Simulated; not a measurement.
# Current across vacuum gaps: Cu(100) / 4.75 Å vacuum / Cu(100) and others

Wanted: the decay constant and apparent barrier from a series of gaps about Cu(100) / 4.75 Å vacuum / Cu(100).

Main program and level: unnamed code; plane-wave DFT, LDA, PAW files; density and current solved under bias between two reservoirs (Landauer), atoms on ideal sites; PAW set soft_1.

## (1) The structure

The cell holds 28 atoms: 28 Cu. Cell: a = 2.556 Å, b = 2.556 Å, c = 65.744 Å, α = 90.0°, β = 90.0°, γ = 90.0°. It derives from Cu. Regions: left lead, 14 atoms (14 Cu); right lead, 14 atoms (14 Cu). Vacuum lies along c.

## (2) Gap of 4.75 Å

The density is solved on a 8×8 mesh with one point along the slab's normal, since vacuum closes the cell; the transmission takes a finer 16×16 mesh, because tunnelling weighs small parts of the zone. The current is taken at 300 K, and the energy step of 0.036 eV resolves that Fermi function; the density is filled with the wider smearing of 0.1 eV, which the coarser mesh needs. The outer part of each lead acts as a reservoir.

Contents of input.yaml:

```yaml
crystal:
  lattice:
    - [2.5561627297, 0.0, 0.0]
    - [0.0, 2.5561627297, 0.0]
    - [0.0, 0.0, 65.74448]
  atoms:
    - { symbol: Cu, position: [0.0, 0.0, 0.1064728172] }
    - { symbol: Cu, position: [0.5, 0.5, 0.1339653154] }
    - { symbol: Cu, position: [0.0, 0.0, 0.1614578136] }
    - { symbol: Cu, position: [0.5, 0.5, 0.1889503119] }
    - { symbol: Cu, position: [0.0, 0.0, 0.2164428101] }
    - { symbol: Cu, position: [0.5, 0.5, 0.2439353083] }
    - { symbol: Cu, position: [0.0, 0.0, 0.2714278066] }
    - { symbol: Cu, position: [0.5, 0.5, 0.2989203048] }
    - { symbol: Cu, position: [0.0, 0.0, 0.326412803] }
    - { symbol: Cu, position: [0.5, 0.5, 0.3539053013] }
    - { symbol: Cu, position: [0.0, 0.0, 0.3813977995] }
    - { symbol: Cu, position: [0.5, 0.5, 0.4088902977] }
    - { symbol: Cu, position: [0.0, 0.0, 0.4363827959] }
    - { symbol: Cu, position: [0.5, 0.5, 0.4638752942] }
    - { symbol: Cu, position: [0.5, 0.5, 0.5361247058] }
    - { symbol: Cu, position: [0.0, 0.0, 0.5636172041] }
    - { symbol: Cu, position: [0.5, 0.5, 0.5911097023] }
    - { symbol: Cu, position: [0.0, 0.0, 0.6186022005] }
    - { symbol: Cu, position: [0.5, 0.5, 0.6460946987] }
    - { symbol: Cu, position: [0.0, 0.0, 0.673587197] }
    - { symbol: Cu, position: [0.5, 0.5, 0.7010796952] }
    - { symbol: Cu, position: [0.0, 0.0, 0.7285721934] }
    - { symbol: Cu, position: [0.5, 0.5, 0.7560646917] }
    - { symbol: Cu, position: [0.0, 0.0, 0.7835571899] }
    - { symbol: Cu, position: [0.5, 0.5, 0.8110496881] }
    - { symbol: Cu, position: [0.0, 0.0, 0.8385421864] }
    - { symbol: Cu, position: [0.5, 0.5, 0.8660346846] }
    - { symbol: Cu, position: [0.0, 0.0, 0.8935271828] }
kpoints:
  mp_grid: { grid: [8, 8, 1] }
hamiltonian:
  xc: lda
  pseudopotentials: { kind: paw, paw: { folder: soft_1 }, xc_functional: pbe }
scf:
  occupations: { method: fermi_dirac, width: 0.1 }
  max_iter: 80
output:
  current_voltage:
    leads: [[6, 8], [20, 22]]
    bias: [0.6]
    kmesh: [16, 16]
    de: 0.036
    electrode_ends: [13, 14]
  write_potential: true
  write_density: true
  volumetric_format: npy
  elf: true
```

The run is started by

```sh
dft run input.yaml --threads 4 --pin off --max-ram 15360MiB --backend cpu --events-out ev --progress --plain --runs-dir out
```

Numbers of over 12 decimals in the logs are rounded to 6 here.

The log of the run:

```text
Engine: dft, aarch64-unknown-linux-gnu
Pseudopotentials: kind: paw
Pseudopotential: Cu, paw, valence charge 19, recommended cutoff 420 eV (normal), soft_1/Cu.paw
Functional definition: SPW92
  exchange = slater_x
  correlation = pw_c
Crystal: 28 atoms, lattice volume = 429.572 Å³
Basis set: ecut = 420 eV, 8439 PW (Γ)
Bands: 320, of which v1, the nominal top of the filled ones, is band 266 counted from 1 (265 counted from 0)
Symmetry: 16 space group operations
Space group: P4/mmm (ITA 123), of the structure as read, at distance tolerance 7.5e-5 Å
k-points: 15 of 64
Non-local potential: Cu, projectors of the file, l = 0: 3, l = 1: 2, l = 2: 3, l = 3: 1
PAW form: soft (Blöchl's): semilocal exchange-correlation on the pseudo side does not see the compensation charge
PAW frozen core: Cu, regenerated for the run's functional, and the local potential with it (the file was generated under x = pbe(κ = 0.804, μ = 0.219515), c = pbe(β = 0.066725))
PAW one-centre angular grid: Cu, 590 points (default); XC on 64 Gauss nodes
Initial density: superposition of atomic densities (neutral atoms: chi_scale 0, normalization atom)
Initial wavefunctions: pseudopotential atomic-orbital guess
Functional: x = slater, c = lda
SCF iter   1: F=—  HF=-183586.674075 eV  |F-HF|=—  |Δ(HF+E_count)|=         —  Δρ=2.59e-1  dr2=1.70e2  ethr=3.10e-3  ⟨swp⟩=5.5  Hψ=16815  notcnv=0  defer=251
preconditioner: auto → LDOS  [metal: Δε(μ)=0.004 eV  Ē_g=8.704 eV  σ=0.100 eV  W_gap=0.01  n_scr=174 (ndim 8)  ℏωp=31.4 eV  f_vac=0.218  D(μ)=17.29/eV (n_scr^D=148)  β→1.0]
SCF iter   2: F=—  HF=-183767.467321 eV  |F-HF|=—  |Δ(HF+E_count)|=    1.81e2  Δρ=5.11e-1  dr2=6.41e2  ethr=3.10e-3  ⟨swp⟩=3.9  Hψ=14907  notcnv=0  defer=544  recentre
SCF iter   3: F=—  HF=-183557.195775 eV  |F-HF|=—  |Δ(HF+E_count)|=    2.10e2  Δρ=5.23e-2  dr2=7.71e0  ethr=3.10e-3  ⟨swp⟩=4.0  Hψ=13303  notcnv=0  defer=556
SCF iter   4: F=—  HF=-183555.814371 eV  |F-HF|=—  |Δ(HF+E_count)|=    1.38e0  Δρ=1.60e-2  dr2=5.99e-1  ethr=1.45e-3  ⟨swp⟩=2.3  Hψ=7814  notcnv=0  defer=551
SCF iter   5: F=—  HF=-183555.721789 eV  |F-HF|=—  |Δ(HF+E_count)|=   9.26e-2  Δρ=7.15e-3  dr2=1.44e-1  ethr=1.13e-4  ⟨swp⟩=2.1  Hψ=9151  notcnv=0  defer=547
SCF iter   6: F=—  HF=-183555.718220 eV  |F-HF|=—  |Δ(HF+E_count)|=   3.57e-3  Δρ=2.28e-3  dr2=1.19e-2  ethr=2.70e-5  ⟨swp⟩=2.2  Hψ=6910  notcnv=0  defer=547
SCF iter   7: F=—  HF=-183555.719459 eV  |F-HF|=—  |Δ(HF+E_count)|=   1.24e-3  Δρ=7.39e-4  dr2=1.51e-3  ethr=2.24e-6  ⟨swp⟩=2.1  Hψ=6562  notcnv=0  defer=547
SCF iter   8: F=—  HF=-183555.720139 eV  |F-HF|=—  |Δ(HF+E_count)|=   6.80e-4  Δρ=5.94e-4  dr2=1.13e-3  ethr=2.85e-7  ⟨swp⟩=2.1  Hψ=6925  notcnv=0  defer=547
SCF iter   9: F=—  HF=-183555.720042 eV  |F-HF|=—  |Δ(HF+E_count)|=   9.68e-5  Δρ=1.30e-4  dr2=1.24e-4  ethr=2.13e-7  ⟨swp⟩=2.0  Hψ=6373  notcnv=0  defer=547
SCF iter  10: F=—  HF=-183555.720028 eV  |F-HF|=—  |Δ(HF+E_count)|=   1.46e-5  Δρ=4.68e-5  dr2=1.29e-5  ethr=2.34e-8  ⟨swp⟩=2.0  Hψ=6519  notcnv=0  defer=547
SCF iter  11: F=—  HF=-183555.720203 eV  |F-HF|=—  |Δ(HF+E_count)|=   1.76e-4  Δρ=2.07e-5  dr2=2.33e-6  ethr=2.43e-9  ⟨swp⟩=2.1  Hψ=6124  notcnv=0  defer=547
SCF iter  12: F=—  HF=-183555.720204 eV  |F-HF|=—  |Δ(HF+E_count)|=   7.31e-7  Δρ=1.44e-5  dr2=1.13e-6  ethr=4.39e-10  ⟨swp⟩=2.1  Hψ=6402  notcnv=0  defer=547
SCF iter  13: F=-183555.720205 eV  HF=-183555.720205 eV  |F-HF|=4.39e-8  |Δ(HF+E_count)|=   4.52e-7  Δρ=4.16e-6  dr2=7.46e-8  ethr=1.88e-11  ⟨swp⟩=11.1  Hψ=25207  notcnv=0
SCF 1 converged in 13 iterations: F = -183555.720205 eV  dr2 = 7.46e-8
  greatest PAW one-centre occupation: 1.000 electrons in one spin orbital (limit 2), on the Cu atom at site 14 (counted from 0), in its partial waves of l = 0
bias +0 V, iteration  1: dr2 6.63e-2 eV, mean Fermi level 11.1419 eV
bias +0 V, iteration  2: dr2 1.59e-3 eV, mean Fermi level 11.1390 eV
bias +0 V, iteration  3: dr2 4.41e-3 eV, mean Fermi level 11.1414 eV
bias +0 V, iteration  4: dr2 1.74e-4 eV, mean Fermi level 11.1416 eV
bias +0 V, iteration  5: dr2 3.59e-5 eV, mean Fermi level 11.1416 eV
bias +0 V, iteration  6: dr2 2.61e-6 eV, mean Fermi level 11.1417 eV
bias +0 V, iteration  7: dr2 2.98e-7 eV, mean Fermi level 11.1418 eV
bias +0 V, iteration  8: dr2 3.81e-8 eV, mean Fermi level 11.1418 eV
bias +0.6 V, iteration  1: dr2 2.50e2 eV, mean Fermi level 11.1619 eV
bias +0.6 V, iteration  2: dr2 8.92e1 eV, mean Fermi level 11.1416 eV
bias +0.6 V, iteration  3: dr2 7.39e0 eV, mean Fermi level 11.1574 eV
bias +0.6 V, iteration  4: dr2 2.01e-1 eV, mean Fermi level 11.1434 eV
bias +0.6 V, iteration  5: dr2 2.07e-3 eV, mean Fermi level 11.1428 eV
bias +0.6 V, iteration  6: dr2 6.07e-4 eV, mean Fermi level 11.1420 eV
bias +0.6 V, iteration  7: dr2 4.40e-4 eV, mean Fermi level 11.1425 eV
bias +0.6 V, iteration  8: dr2 4.05e-5 eV, mean Fermi level 11.1424 eV
bias +0.6 V, iteration  9: dr2 1.58e-5 eV, mean Fermi level 11.1423 eV
bias +0.6 V, iteration 10: dr2 2.44e-7 eV, mean Fermi level 11.1424 eV
bias +0.6 V, iteration 11: dr2 3.97e-7 eV, mean Fermi level 11.1424 eV
bias +0.6 V, iteration 12: dr2 2.04e-8 eV, mean Fermi level 11.1424 eV
transmission: 162 of 1620 steps passed
transmission: 324 of 1620 steps passed
[...]
transmission: 1620 of 1620 steps passed
WARN: The output density's exchange-correlation potential varies sharply where the density is thin. Do not read a vacuum level from v_tot or v_xc, or from such a field of the output density. On a cell that repeats whose density bears no net charge and no dipole along the vacuum's axis use v_es (v_loc + v_h of the components); under efield.dipole_correction with no amplitude use v_es + v_field, which holds any externa [...]
SCF converged after 13 iterations
Free energy (F): -183555.720205 eV
Harris-Foulkes:  -183555.720205 eV  (|F-HF|=4.39e-8)
Internal energy: -183555.353358 eV  (E = F + TS)
E sigma→0 (E₀):  -183555.536781 eV
Entropy (-TS):   -0.366846 eV (-13.102 meV/atom)
Fermi energy:    11.135242 eV
--- Per-component energies (eV) ---
  E_band       = -12917.323760
  E_kinetic    = 7346.680016
  E_local      = -1340207.113039  (includes V_loc(G=0)·N_el)
  E_nonlocal   = 25024.982764
  E_hartree    = 659107.025784
  E_xc         = -1920.147562
  E_vxc        = -2488.836074  (∫ρ·V_xc dr)
  E_paw        = -48884.688906  (= ΣΔE_a)
  E_vpaw       = -20807.295690  (= ΣTr[D̂ρ^β])
  E_aug_tail   = 0.024403  (compensation charges beyond the density's cutoff)
  E_ewald      = 515965.292676
  E_core_change = 12.590506  (= ΣΔE_core)
  E_smearing   = -0.366846  (= −TS)
  E_closure    = -0.000000  (closes the sum)
  Σ components = -183555.720205   (vs F -183555.720205, Δ=0.00e0)
--- Band table (eV; the first three rows and the last of 15) ---
  k-point 0: bands = [... 262 lower, 9.6426, 9.6426, 9.6575, 9.6575, 9.6611, 9.6611, 9.6649, 9.6649, ... 50 higher]
  k-point 1: bands = [... 262 lower, 9.5734, 9.5735, 9.6015, 9.6015, 9.6650, 9.6650, 9.6674, 9.6676, ... 50 higher]
  k-point 2: bands = [... 262 lower, 9.6280, 9.6280, 9.6312, 9.6314, 9.6946, 9.7340, 10.2017, 10.2547, ... 50 higher]
  k-point 14: bands = [... 262 lower, 13.6638, 13.6638, 14.3236, 14.3236, 14.3295, 14.3295, 15.0804, 15.0804, ... 50 higher]
--- Current–voltage curve ---
  leads      : [6, 8] from 7.00 to 30.50 and [20, 22] from 35.25 to 58.74 Å, reservoirs outside 21.95 and 43.79
  electrodes : end at 30.50 and 35.25 Å
  density    : 322 bands, filled at a thermal energy of 1.000e-1 eV; current at 300 K
  bias (V)   current (A)   every other point   every other energy   edges, levels   drop (V)   electrons moved   misfit (meV)   iterations
        +0      0.0000e0            0.0000e0             0.0000e0        0.0000e0     +0.000            0.00e0           36.7   8
      +0.6     3.3325e-6           3.3143e-6            3.3326e-6      6.8320e-13     +0.578           8.69e-3           36.8   12
  At 0 V the conductance is 5.4865e-6 S, 8.3969e13 S/m².
```

Wall time 9.8 min (4 threads of Arm Neoverse V1, shared host); peak memory 5.2 GiB.

Numbers from this step:

```yaml
free_energy: -183555.7202 eV
energy_at_zero_smearing: -183555.5368 eV
fermi_energy: 11.14 eV
conductance_at_0_v: 8.40e13 S/m²
conductance_at_0_v_per_cell: 0.07081 G₀
current_at_0p6_v: 3.33e-6 A
voltage_drop_at_0p6_v: 0.5780 V
cell_area: 6.534 Å²
i_v_at_the_lowest_positive_bias_per_cell: 0.07169 G₀
```

Cell area 6.534 Å². Table of current through one cell, I by bias:

```
bias (V)  current through one cell, I (μA)
   0.000                                 0
   0.600                              3.33
```

Curves for up to five of the biases; the window between the two Fermi levels is ±V/2. The transmission per spin, zone mean by energy, zero at the mean Fermi level; read off at these points:

```
energy (eV)     0 V   0.6 V
     -0.576       -  0.0476
     -0.504       -  0.0498
     -0.468       -  0.0510
     -0.396       -  0.0535
     -0.360       -  0.0549
     -0.288  0.0575  0.0577
     -0.252  0.0589  0.0592
     -0.180  0.0620  0.0622
     -0.144  0.0637  0.0635
     -0.072  0.0671  0.0674
     -0.036  0.0689  0.0692
      0.000  0.0708  0.0710
      0.036  0.0727  0.0729
      0.072  0.0746  0.0749
      0.144  0.0784  0.0790
      0.180  0.0810  0.0811
      0.252  0.0853  0.0856
      0.288  0.0876  0.0879
      0.360       -  0.0927
      0.396       -  0.0952
      0.468       -  0.0999
      0.504       -   0.102
      0.576       -   0.107
```

Table of open channels of the leads at 0 V, zone mean by energy, zero at the Fermi level:

| energy (eV) | channels left | channels right |
| --- | --- | --- |
| -0.288 | 0.879 | 0.879 |
| -0.252 | 0.863 | 0.863 |
| -0.216 | 0.863 | 0.863 |
| -0.180 | 0.895 | 0.895 |
| -0.144 | 0.895 | 0.895 |
| -0.108 | 0.895 | 0.895 |
| -0.072 | 0.895 | 0.895 |
| -0.036 | 0.895 | 0.895 |
| 0.000 | 0.926 | 0.926 |
| 0.036 | 0.926 | 0.926 |
| 0.072 | 0.926 | 0.926 |
| 0.108 | 0.926 | 0.926 |
| 0.144 | 0.926 | 0.926 |
| 0.180 | 0.926 | 0.926 |
| 0.216 | 0.957 | 0.957 |
| 0.252 | 0.926 | 0.926 |
| 0.288 | 0.926 | 0.926 |

Hartree potential energy less that at 0 V, planar mean, 0.6 V against z:

```
z (Å)  Hartree potential energy less that at 0 V, planar mean, 0.6 V (eV)
  0.0                                                             -0.0034
  2.5                                                               0.133
  5.0                                                               0.264
  7.5                                                               0.299
 10.0                                                               0.298
 12.5                                                               0.296
 15.0                                                               0.291
 17.5                                                               0.292
 20.0                                                               0.289
 22.5                                                               0.288
 25.0                                                               0.291
 27.5                                                               0.288
 30.0                                                               0.284
 32.5                                                              0.0934
 35.0                                                              -0.288
 37.5                                                              -0.290
 40.0                                                              -0.288
 42.5                                                              -0.291
 45.0                                                              -0.287
 47.5                                                              -0.289
 50.0                                                              -0.293
 52.5                                                              -0.293
 55.0                                                              -0.297
 57.5                                                              -0.298
 60.0                                                              -0.292
 62.5                                                              -0.179
 65.0                                                             -0.0439
```

Electrostatic potential energy in the ca plane at fractional y = 0.000, with atoms of Cu within 0.2 Å of it. With pseudopotentials it is smooth inside the atoms' cores, unlike the true potential.

Values in eV, 5 rows by 16 columns, each cell a mean:
```
-44   5  13 -22 -29  13   9 -42  -6  14  -7 -41  10  16  16  16
 -3  11  12   4   2  12  12  -2   9  12   9  -1  14  16  16  16
 10  12  12  11  11  12  12  10  12  11  12  10  15  16  16  16
-19  10  13  -5  -9  13  11 -17   4  13   3 -16  13  16  16  16
-53   3  14 -29 -37  13   7 -51 -11  14 -12 -49   8  16  16  16
```
Columns run along c (16.0 Å, from fractional 0.73 to 0.97 of the cell; values clipped at the 3rd and 97th percentile), rows up along a (2.6 Å). Atoms in or near the plane, at fractional coordinates: Cu at (0.73, 0.00), Cu at (0.78, 0.00), Cu at (0.84, 0.00), Cu at (0.89, 0.00).

Valence density in the ca plane at fractional y = 0.000, with atoms of Cu within 0.2 Å of it. It is the smooth field of the valence electrons, not physical close to the nuclei.

Ten steps, logarithmic in the rise over the least value, from '0' (0 e/Å³) to '9' (54 e/Å³), each cell a mean:
```
88520000148851000014885100001488510000000000
45310000024531000012452100001245200000000000
11100000011110000001111000000111100000000000
00000000000000000000000000000000000000000000
11000000001100000000110000000011000000000000
33210000013321000001331000000133100000000000
77510000137741000013774100001477410000000000
99620000149962000015995200001599510000000000
```
Columns run along c (16.0 Å, from fractional 0.73 to 0.97 of the cell), rows up along a (2.6 Å). Atoms in or near the plane, at fractional coordinates: Cu at (0.73, 0.00), Cu at (0.78, 0.00), Cu at (0.84, 0.00), Cu at (0.89, 0.00).

ELF in the ca plane at fractional y = 0.000, with atoms of Cu within 0.2 Å of it. It is the smooth field of the valence electrons, not physical close to the nuclei.

Ten even steps from '0' (0.00) to '9' (0.69), each cell a mean:
```
56222333225622233322562223322256222110000000
22223333222222333322222233332222222110000000
22233333322223333332222333333222222110000000
33343333433234333343333433334333332110000000
22233333332233333333223333333322222110000000
22223333322222333332222233332222222110000000
34223333223422333322342233332234222110000000
79322333227932233222892223322289221110000000
```
Columns run along c (16.0 Å, from fractional 0.73 to 0.97 of the cell), rows up along a (2.6 Å). Atoms in or near the plane, at fractional coordinates: Cu at (0.73, 0.00), Cu at (0.78, 0.00), Cu at (0.84, 0.00), Cu at (0.89, 0.00).

I/V at 0.6 V is 0.07169 G0 per cell.

By hand: at 0.6 V the transmission averages 0.0717 per spin between −V/2 and V/2, so I ≈ G0 T V = 7.748×10⁻⁵ S × 0.0717 × 0.6 V = 3.3e-6 A, against 3.3e-6 A from the program's sum.

[end of part 1 of 2]

[Logs are printed without paths, hosts, clocks, repeated set-up lines and the standing remarks that a program may print on its own settings, such as how far it seeks lower states.]

[Hosts, paths, dates, database ids (printed as entryN), source tags and the programs' standing remarks are cut or masked in the printed files.]
